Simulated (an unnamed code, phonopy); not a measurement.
## BiAs (hypothetical): energy less the reference against volume, fitted and tested on a withheld row

System: BiAs (hypothetical), 1 Bi and 1 As in the cell, space group Fm-3m. From the study “Grüneisen parameters and expansion of BiAs (hypothetical, Fm-3m)”.

Method: DFT PBEsol, scalar-relativistic, plane waves, PAW (unnamed code). Settings shared by all rows: cutoff 420 eV, Gaussian occupations. Imaginary modes appear at V/V0 = 0.97, 0.985, 1, 1.015, 1.03 and 1.05, so too few stable volumes remain for a free-energy fit. The gap is near zero in part of this series and the runs use smearing, so partly filled states at the band edge can make or hide a soft mode on these k-meshes; denser meshes were not tried.

The table, with one value held back:

```
volume (Å³/atom)  energy less the reference (meV/atom)
          25.448                                  5.55
          25.841                                     ?
          26.235                                  0.00
          26.628                                  1.28
          27.022                                  4.97
          27.546                                 13.32
```

**Question.** Fit the rows given and predict the energy less the reference at volume = 25.841 Å³/atom.

**Law.** Energy against volume follows the Birch–Murnaghan form, which is a polynomial in the Eulerian strain: second order (which fixes B′ at 4), a parabola in t = (V/26.628)^(−2/3) − 1. In symbols, E = c0 + c1 t + c2 t², with energy less the reference in meV/atom.

**Fit.** Least squares on 5 rows gives c0 = 1.2721, c1 = -253.49 and c2 = 12803.4.

```
volume (Å³/atom)           t  computed     fit  computed − fit
          25.448    0.030679      5.55   5.546           0.004
          26.235   0.0099619      0.00   0.017          -0.017
          26.628           0      1.28   1.272           0.008
          27.022  -0.0097443      4.97   4.958           0.012
          27.546   -0.022343     13.32  13.327          -0.007
```

The slope vanishes at t = 0.009899, so the minimum lies at V = 26.628 × (1 + t)^(−3/2) = 26.24 Å³/atom. There B = V d²E/dV² = (4/9)(1 + t)² (d²E/dt²) / V = 70.9 GPa.

**Prediction.** At volume = 25.841 Å³/atom, t = 0.020202, so the law predicts 1.376 meV/atom. The computed value is 1.35 meV/atom, 0.026 below the prediction. The row lies between fitted rows, so this is an interpolation. The miss is 2.4 times the rms residual of the fit, 0.011.

Wall times in the study that this comes from, which may hold more runs than are used here (unnamed code, PBEsol, BiAs, 2 atoms, cutoff 420 eV), all on 4 threads of Arm Neoverse V1, shared host:

| run | k-mesh | q-mesh | runs | wall time |
| --- | --- | --- | --- | --- |
| SCF | 6×6×6 | – | 1 | 1.2 s |
| cell relaxation | 12×12×12 | – | 3 | 6.3 to 14 s each |
| DFPT phonons | 12×12×12 | 3×3×3 | 6 | 4 to 4.4 min each |
| SCF | 12×12×12 | – | 6 | 1.1 to 18 s each |

[Logs are printed without paths, hosts, clocks, repeated set-up lines and the standing remarks that a program may print on its own settings, such as how far it seeks lower states.]

[Hosts, paths, dates, database ids (printed as entryN), source tags and the programs' standing remarks are cut or masked in the printed files.]

[A step with changed settings may run another functional than the one named; its input shows which.]
